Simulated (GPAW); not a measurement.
Computed results, one entry a study.

```
1T-SrBr2 monolayer: work function by functional and basis
1.0
     4.62072    0.00000    0.00000
    -2.31036    4.00167    0.00000
     0.00000    0.00000   19.11470
Br Sr
2 1
Direct
  0.66667 0.33333 0.41853
  0.33333 0.66667 0.58147
  0.00000 0.00000 0.50000
# method: GPAW, PAW setups; slab in vacuum (and 2 further levels or steps)
# program: GPAW 26.7.0
# settings of one run: mode pw, cutoff 400 eV, PBE, k mesh (9, 9), fermi-dirac smearing, smearing width 0.05 eV, nbands 160, dipole on, probe 5.8 Å, vac 8 Å
# cost: 10 runs, 18 min in all on 1 thread of Arm Neoverse V1, shared host (the runs of this entry)
# notes: Work functions of a gapped slab move with the place of the Fermi level in the gap; over the runs without a planted fault the highest filled level on the mesh lies 7.42 (revPBE) to 7.80 eV (vdW-DF2) under the upper vacuum level. The layer’s cell and atoms come from the relaxation; spin-orbit coupling and temperature are left out.
# work function, both faces (Fermi level placed in the gap by the smearing): 5.09 eV
# ionisation energy from the upper face (highest filled level on the mesh): 7.49 eV
# electron affinity from the upper face (lowest empty Kohn-Sham level on the mesh): 2.49 eV
# dipole along the normal: 2.1e-4 e Å
```

[Logs are printed without paths, hosts, clocks, repeated set-up lines and the standing remarks that a program may print on its own settings, such as how far it seeks lower states.]

[Hosts, paths, dates, database ids (printed as entryN), source tags and the programs' standing remarks are cut or masked in the printed files.]
